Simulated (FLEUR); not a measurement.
# E(M) of VPt3

Aim: the energy of VPt3 as a function of its total spin moment.

Calculated with FLEUR MaX-R8.1; PBEsol; all-electron FLAPW, Dirac cores, scalar-relativistic bands.

## Step 1: Starting point

Symmetry: Pm-3m, No. 221, cubic system. Conventional cell: a = 3.870 Å, b = 3.870 Å, c = 3.870 Å, α = 90.00°, β = 90.00°, γ = 90.00°. Nearest to V lie 12 Pt at 2.74 Å. Pt has 4 V at 2.74 Å and 8 Pt at 2.74 Å nearest. Farther neighbours are not listed.

Coordinates:

```xyz
4
Lattice="3.8700 0.0000 0.0000 0.0000 3.8700 0.0000 0.0000 0.0000 3.8700" Properties=species:S:1:pos:R:3 pbc="T T T"
V     0.0000    0.0000    0.0000
Pt    0.0000    1.9350    1.9350
Pt    1.9350    0.0000    1.9350
Pt    1.9350    1.9350    0.0000
```

## Step 2: The free run

The free run tells which range of moments is worth scanning.

inpgen writes inp.xml from crystal.txt; cutoffs, mixing, functional, smearing and local orbitals are then set in the file. The k list default-1 (kpts.xml, not shown) is a Γ-centred 8×8×8 mesh; where the ranks do not divide the number of points, some are split in two of half the weight. The seed on Pt dies away in this run, so the pattern is judged on the other seeded atoms.

inp.xml

```
<?xml version="1.0" encoding="UTF-8" standalone="no"?>
<fleurInput fleurInputVersion="0.39">
   <comment>
      VPt3
   </comment>
   <calculationSetup>
      <cutoffs Kmax="4.32" Gmax="13.0" GmaxXC="13.0" numbands="0"/>
      <scfLoop itmax="90" minDistance="0.00002" maxIterBroyd="15" imix="Anderson" alpha="0.05" precondParam="0.0" spinf="2.0" sdNocoIR="T"/>
      <coreElectrons ctail="T" frcor="F" kcrel="0" coretail_lmax="0"/>
      <xcFunctional name="PBEs" relativisticCorrections="F"/>
      <magnetism jspins="2"/>
      <soc l_soc="F" theta="0.0" phi="0.0" spav="F"/>
      <expertModes spex="0" secvar="F"/>
      <geometryOptimization l_f="F" forcealpha="1.0" forcemix="BFGS" epsdisp="0.00001" epsforce="0.00001"/>
      <ldaU l_linMix="F" mixParam="0.05" spinf="1.0"/>
   </calculationSetup>
   <cell>
      <bzIntegration valenceElectrons="61.0" mode="hist" fermiSmearingEnergy="0.00073499">
         <kPointListSelection listName="default-1"/>
         <xi:include xmlns:xi="http://www.w3.org/2001/XInclude" href="kpts.xml"> </xi:include>
      </bzIntegration>
      <xi:include xmlns:xi="http://www.w3.org/2001/XInclude" href="sym.xml"> </xi:include>
      <bulkLattice scale="1.0">
         <bravaisMatrix>
            <row-1>    7.3132401022020002     0.0000000000000000     0.0000000000000000</row-1>
            <row-2>    0.0000000000000000     7.3132401022020002     0.0000000000000000</row-2>
            <row-3>    0.0000000000000000     0.0000000000000000     7.3132401022020002</row-3>
         </bravaisMatrix>
      </bulkLattice>
   </cell>
   <atomSpecies>
      <species name="Vanadium (1.501" element="V" atomicNumber="23">
         <mtSphere radius="2.52" gridPoints="833" logIncrement="0.015"/>
         <atomicCutoffs lmax="10" lnonsphr="8"/>
         <electronConfig flipSpins="F">
            <coreConfig>(1s1/2) (2s1/2) (2p1/2) (2p3/2)</coreConfig>
            <valenceConfig>(3s1/2) (3p1/2) (3p3/2) (4s1/2) (3d3/2) (3d5/2)</valenceConfig>
            <stateOccupation state="(3d3/2)" spinUp="0.6" spinDown="0.6"/>
            <stateOccupation state="(3d5/2)" spinUp="1.6505" spinDown="0.1495"/>
         </electronConfig>
         <energyParameters s="4" p="4" d="3" f="4"/>
         <lo type="SCLO" l="0" n="3" eDeriv="0"/>
         <lo type="SCLO" l="1" n="3" eDeriv="0"/>
      </species>
      <species name="Platinum (.600" element="Pt" atomicNumber="78">
         <mtSphere radius="2.52" gridPoints="833" logIncrement="0.016"/>
         <atomicCutoffs lmax="10" lnonsphr="8"/>
         <electronConfig flipSpins="F">
            <coreConfig>(1s1/2) (2s1/2) (2p1/2) (2p3/2) (3s1/2) (3p1/2) (3p3/2) (4s1/2) (3d3/2) (3d5/2) (4p1/2) (4p3/2) (5s1/2) (4d3/2) (4d5/2) (4f5/2) (4f7/2)</coreConfig>
            <valenceConfig>(5p1/2) (5p3/2) (6s1/2) (5d3/2) (5d5/2)</valenceConfig>
            <stateOccupation state="(6s1/2)" spinUp="0.5" spinDown="0.5"/>
            <stateOccupation state="(5d3/2)" spinUp="1.8" spinDown="1.8"/>
            <stateOccupation state="(5d5/2)" spinUp="3.0" spinDown="2.4"/>
         </electronConfig>
         <energyParameters s="6" p="6" d="5" f="5"/>
         <lo type="SCLO" l="1" n="5" eDeriv="0"/>
      </species>
   </atomSpecies>
   <atomGroups>
      <atomGroup species="Vanadium (1.501">
         <relPos label="                   1">.0000000000 .0000000000 .0000000000</relPos>
         <force calculate="T" relaxXYZ="TTT"/>
      </atomGroup>
      <atomGroup species="Platinum (.600">
         <relPos label="                   2">.0000000000 1.000/2.000 1.000/2.000</relPos>
         <relPos label="                   3">1.000/2.000 .0000000000 1.000/2.000</relPos>
         <relPos label="                   4">1.000/2.000 1.000/2.000 .0000000000</relPos>
         <force calculate="T" relaxXYZ="TTT"/>
      </atomGroup>
   </atomGroups>
   <output dos="F" band="F" slice="F">
      <bandDOS minEnergy="-.5*Htr" maxEnergy="0.5*Htr" sigma="0.015" storeEVData="T"/>
      <plotting iplot="0" polar="F">
         <plot TwoD="T" vec1="  1.0  0.0  0.0" vec2="  0.0  1.0  0.0" vec3="  0.0  0.0  1.0" zero="  0.0  0.0  0.0" file="plot"/>
      </plotting>
      <moessbauerParams electricFieldGradient="F" isomerShift="F" coreHyperfine="F" valenceHyperfine="F"/>
   </output>
</fleurInput>
```

crystal.txt

```
VPt3
&input film=F cartesian=F /
3.87000000000  0.00000000000  0.00000000000
0.00000000000  3.87000000000  0.00000000000
0.00000000000  0.00000000000  3.87000000000
1.8897261246
1.0 1.0 1.0

4
23 0.00000000000  0.00000000000  0.00000000000 : 1.501
78 0.00000000000  0.50000000000  0.50000000000 : 0.600
78 0.50000000000  0.00000000000  0.50000000000 : 0.600
78 0.50000000000  0.50000000000  0.00000000000 : 0.600

&kpt div1=8 div2=8 div3=8 gamma=T /
```

Run with:

```
> OMP_NUM_THREADS=1 inpgen -f crystal.txt > inpgen.log  # inp.xml is then edited as shown
> OMP_NUM_THREADS=1 mpirun -n 4 fleur_MPI > fleur.log
```

What it wrote:

```text
Welcome to FLEUR        (www.flapw.de)
      MaX-Release 8.1          (www.max-centre.eu)

 ========== k-point set info ==========
 Selected k-point list: default-1
 k-point list type: mesh
 0 x 0 x 0
 Number of k points: 36

 ------------Calculation Setup---------------------------
 Number of MPI-tasks      :            4
 Number of PE/node        :            4
 Number of OMP-threads    :            1
 k-points in parallel     :            4
 pe's per k-point         :            1
 No of k-point loops      :            9
 Eigenvalue solver        :       lapack
 Number of basis functions:          578
 Approximate size of matrices (H+S) per k-point:         0.005 GB
 --------------------------------------------------------
 Iteration:     1   Distance:      30.04197835 me/bohr^3
 Iteration:     2   Distance:      17.13437653 me/bohr^3
 Iteration:     3   Distance:      13.70096400 me/bohr^3
 Iteration:     4   Distance:       8.01061933 me/bohr^3
 Iteration:     5   Distance:       5.14611839 me/bohr^3
 Iteration:     6   Distance:       2.30591275 me/bohr^3
 Iteration:     7   Distance:       2.27596372 me/bohr^3
 Iteration:     8   Distance:       1.46236101 me/bohr^3
 Iteration:     9   Distance:       0.91742244 me/bohr^3
 Iteration:    10   Distance:       0.91440785 me/bohr^3
 Iteration:    11   Distance:       0.48384683 me/bohr^3
 Iteration:    12   Distance:       0.33223391 me/bohr^3
 Iteration:    13   Distance:       0.08687351 me/bohr^3
 Iteration:    14   Distance:       0.05880939 me/bohr^3
 Iteration:    15   Distance:       0.02450974 me/bohr^3
 Iteration:    16   Distance:       0.02735892 me/bohr^3
 Iteration:    17   Distance:       0.02748253 me/bohr^3
 Iteration:    18   Distance:       0.00455362 me/bohr^3
 Iteration:    19   Distance:       0.00279371 me/bohr^3
 Iteration:    20   Distance:       0.00294505 me/bohr^3
 Iteration:    21   Distance:       0.00170717 me/bohr^3
 Iteration:    22   Distance:       0.00043889 me/bohr^3
 Iteration:    23   Distance:       0.00043565 me/bohr^3
 Iteration:    24   Distance:       0.00026858 me/bohr^3
 Iteration:    25   Distance:       0.00004916 me/bohr^3
 Iteration:    26   Distance:       0.00006389 me/bohr^3
 Iteration:    27   Distance:       0.00000789 me/bohr^3

 ********************************************************************
 Run finished successfully
 Stop message:
   all done
 ********************************************************************

--- out.xml (last complete iteration) ---
<iteration numberForCurrentRun="   27" overallNumber="   27">
         [... left out ...]
         <bandgap value="0.0120270324" units="eV"/>
         <sumValenceSingleParticleEnergies value="-21.4809993452" units="Htr"/>
         <FermiEnergy value="0.5238835638" units="Htr"/>
         <valenceDensity>
            <mtCharges spin="1">
               <mtCharge atomType="1" total="6.6738090" s="1.1789682" p="3.1994675" d="2.2504444" f="0.0333819"/>
               <mtCharge atomType="2" total="7.3185642" s="0.2758203" p="3.2283779" d="3.7696622" f="0.0344709"/>
            </mtCharges>
            <mtCharges spin="2">
               <mtCharge atomType="1" total="5.2402401" s="1.1657969" p="3.1801483" d="0.8499603" f="0.0328204"/>
               <mtCharge atomType="2" total="7.4008001" s="0.2821046" p="3.2263966" d="3.8530850" f="0.0298827"/>
            </mtCharges>
            <spinDependentCharge spin="1" total="31.1306342" interstitial="2.5011327" mtSpheres="28.6295015"/>
            <spinDependentCharge spin="2" total="29.8693658" interstitial="2.4267253" mtSpheres="27.4426405"/>
            <totalCharge value="61.0000000000"/>
         </valenceDensity>
         [... left out ...]
         <allElectronCharges>
            <spinDependentCharge spin="1" total="129.1306342" interstitial="2.5025029" mtSpheres="126.6281313"/>
            <spinDependentCharge spin="2" total="127.8693658" interstitial="2.4280966" mtSpheres="125.4412692"/>
            <totalCharge value="256.9999999693"/>
         </allElectronCharges>
         <magneticMomentsInMTSpheres units="muBohr">
            <globalMagMoment atomType="1" vec="0.00000   0.00000   1.43357"/>
            <localMagMoment atomType="1" vec="0.00000   0.00000   1.43357"/>
            <globalMagMoment atomType="2" vec="0.00000   0.00000  -0.08224"/>
            <localMagMoment atomType="2" vec="0.00000   0.00000  -0.08224"/>
         </magneticMomentsInMTSpheres>
         <moessbauerParams unitsHFF="kG" unitsIS="e/bohr^3" unitsEFG="Htr/bohr^2">
         </moessbauerParams>
         <totalEnergy value="   -56273.1455347275" units="Htr">
            <sumOfEigenvalues value="   -34501.8590513825">
               <coreElectrons value="-34480.3780520373"/>
               <valenceElectrons value="-21.4809993452"/>
            </sumOfEigenvalues>
            <densityCoulombPotentialIntegral value="-97318.7022317651"/>
            <densityEffectivePotentialIntegral value="-98768.4411362511"/>
            <chargeDenXCDenIntegral value="-1100.8521157769"/>
            <FockExchangeEnergyValence value="0.0000000000"/>
            <FockExchangeEnergyCore value="0.0000000000"/>
            <atomTypeDependentContributions atomType="1">
               <electronNucleiInteractionDifferentMTs value="1127.1339886391"/>
               <MadelungTerm value="-10.5956708871"/>
            </atomTypeDependentContributions>
            <atomTypeDependentContributions atomType="2">
               <electronNucleiInteractionDifferentMTs value="69524.4683958321"/>
               <MadelungTerm value="-117.3263325783"/>
            </atomTypeDependentContributions>
            <tkbTimesEntropy value="0.0002277328"/>
            <freeEnergy value="-56273.1457624603"/>
            <extrapolationTo0K value="-56273.1456485939"/>
         </totalEnergy>
         <densityConvergence units="me/bohr^3">
            <chargeDensity spin="1" distance="0.0000064625"/>
            <chargeDensity spin="2" distance="0.0000029482"/>
            <overallChargeDensity distance="0.0000062233"/>
            <spinDensity distance="0.0000078855"/>
         </densityConvergence>
      </iteration>
```

Run time: 97 s. Hardware: 4 MPI ranks of Arm Neoverse V1, shared host; peak memory 0.28 GiB; 6.5 min of CPU time.

Spin moment in the muffin-tin sphere by atom:

```
atom  spin moment in the muffin-tin sphere (μB)
  V1                                       1.43
 Pt2                                      -0.08
 Pt3                                      -0.08
 Pt4                                      -0.08
```

Read from the output:

```
free energy                                                       : -1531270.3046 eV
program's band gap on this mesh (in a metal only a level spacing) : 0.01203 eV
magnetization                                                     : 1.261 μB
final state                                                       : ferromagnetic, with opposed induced moments
```

After 27 cycles the largest moment stands at 1.43 μB.

## Step 3: No spin polarisation

inp.xml, as its differences from that of step 2:

```diff
@@ -10,3 +10,3 @@
       <xcFunctional name="PBEs" relativisticCorrections="F"/>
-      <magnetism jspins="2"/>
+      <magnetism jspins="1"/>
       <soc l_soc="F" theta="0.0" phi="0.0" spav="F"/>
@@ -31,3 +31,3 @@
    <atomSpecies>
-      <species name="Vanadium (1.501" element="V" atomicNumber="23">
+      <species name="Vanadium (V)" element="V" atomicNumber="23">
          <mtSphere radius="2.52" gridPoints="833" logIncrement="0.015"/>
@@ -37,4 +37,4 @@
             <valenceConfig>(3s1/2) (3p1/2) (3p3/2) (4s1/2) (3d3/2) (3d5/2)</valenceConfig>
-            <stateOccupation state="(3d3/2)" spinUp="0.6" spinDown="0.6"/>
-            <stateOccupation state="(3d5/2)" spinUp="1.6505" spinDown="0.1495"/>
+            <stateOccupation state="(3d3/2)" spinUp="0.600000" spinDown="0.600000"/>
+            <stateOccupation state="(3d5/2)" spinUp="0.900000" spinDown="0.900000"/>
          </electronConfig>
@@ -44,3 +44,3 @@
       </species>
-      <species name="Platinum (.600" element="Pt" atomicNumber="78">
+      <species name="Platinum (Pt)" element="Pt" atomicNumber="78">
          <mtSphere radius="2.52" gridPoints="833" logIncrement="0.016"/>
@@ -50,5 +50,5 @@
             <valenceConfig>(5p1/2) (5p3/2) (6s1/2) (5d3/2) (5d5/2)</valenceConfig>
-            <stateOccupation state="(6s1/2)" spinUp="0.5" spinDown="0.5"/>
-            <stateOccupation state="(5d3/2)" spinUp="1.8" spinDown="1.8"/>
-            <stateOccupation state="(5d5/2)" spinUp="3.0" spinDown="2.4"/>
+            <stateOccupation state="(6s1/2)" spinUp="0.500000" spinDown="0.500000"/>
+            <stateOccupation state="(5d3/2)" spinUp="1.800000" spinDown="1.800000"/>
+            <stateOccupation state="(5d5/2)" spinUp="2.700000" spinDown="2.700000"/>
          </electronConfig>
@@ -59,3 +59,3 @@
    <atomGroups>
-      <atomGroup species="Vanadium (1.501">
+      <atomGroup species="Vanadium (V)">
          <relPos label="                   1">.0000000000 .0000000000 .0000000000</relPos>
@@ -63,3 +63,3 @@
       </atomGroup>
-      <atomGroup species="Platinum (.600">
+      <atomGroup species="Platinum (Pt)">
          <relPos label="                   2">.0000000000 1.000/2.000 1.000/2.000</relPos>
```

crystal.txt

```
VPt3
&input film=F cartesian=F /
3.87000000000  0.00000000000  0.00000000000
0.00000000000  3.87000000000  0.00000000000
0.00000000000  0.00000000000  3.87000000000
1.8897261246
1.0 1.0 1.0

4
23 0.00000000000  0.00000000000  0.00000000000
78 0.00000000000  0.50000000000  0.50000000000
78 0.50000000000  0.00000000000  0.50000000000
78 0.50000000000  0.50000000000  0.00000000000

&kpt div1=8 div2=8 div3=8 gamma=T /
```

What it wrote:

```text
[banner, memory and clock lines left out]
Welcome to FLEUR        (www.flapw.de)
      MaX-Release 8.1          (www.max-centre.eu)

 ========== k-point set info ==========
 Selected k-point list: default-1
 k-point list type: mesh
 0 x 0 x 0
 Number of k points: 36

 [... set-up left out ...]
 Iteration:     1   Distance:      34.92851997 me/bohr^3
 Iteration:     2   Distance:      17.51234061 me/bohr^3
 Iteration:     3   Distance:      15.43184960 me/bohr^3
 Iteration:     4   Distance:       6.08649527 me/bohr^3
 Iteration:     5   Distance:       4.77842502 me/bohr^3
 Iteration:     6   Distance:       2.16412085 me/bohr^3
 Iteration:     7   Distance:       1.89857109 me/bohr^3
 Iteration:     8   Distance:       0.26421427 me/bohr^3
[... lines left out ...]
 Iteration:    15   Distance:       0.00093649 me/bohr^3
 Iteration:    16   Distance:       0.00050697 me/bohr^3
 Iteration:    17   Distance:       0.00040633 me/bohr^3
 Iteration:    18   Distance:       0.00014171 me/bohr^3
 Iteration:    19   Distance:       0.00003617 me/bohr^3
 Iteration:    20   Distance:       0.00001844 me/bohr^3

 ********************************************************************
 Run finished successfully
 Stop message:
   all done
 ********************************************************************

--- out.xml (last complete iteration) ---
<iteration numberForCurrentRun="   20" overallNumber="   20">
         [... left out ...]
         <bandgap value="0.0107781728" units="eV"/>
         <sumValenceSingleParticleEnergies value="-21.5266510800" units="Htr"/>
         <FermiEnergy value="0.5296621390" units="Htr"/>
         [... left out ...]
         <totalEnergy value="   -56273.1388755838" units="Htr">
            <sumOfEigenvalues value="   -34501.9873748993">
               <coreElectrons value="-34480.4607238193"/>
               <valenceElectrons value="-21.5266510800"/>
            </sumOfEigenvalues>
         [... left out ...]
            <freeEnergy value="-56273.1392333282"/>
            <extrapolationTo0K value="-56273.1390544560"/>
         </totalEnergy>
         <densityConvergence units="me/bohr^3">
            <chargeDensity spin="1" distance="0.0000184353"/>
         </densityConvergence>
      </iteration>
```

It took 39 s on 4 MPI ranks; peak memory 0.23 GiB.

This step gave:

```
free energy                                                       : -1531270.1270 eV
program's band gap on this mesh (in a metal only a level spacing) : 0.01078 eV
final state                                                       : non-magnetic (no spin polarisation)
```

Its energy lies +177.7 meV a cell from the free run's.

[end of part 1 of 2]

[Logs and program files are shortened in this print: banners, set-up blocks, solver, clock and traceback lines can be left out without a mark of their own.]

[Logs are printed without paths, hosts, clocks, repeated set-up lines and the standing remarks that a program may print on its own settings, such as how far it seeks lower states.]

[Hosts, paths, dates, database ids (printed as entryN), source tags and the programs' standing remarks are cut or masked in the printed files.]

[Where a cell is said to come from a database of computed structures, the database is the Materials Project.]
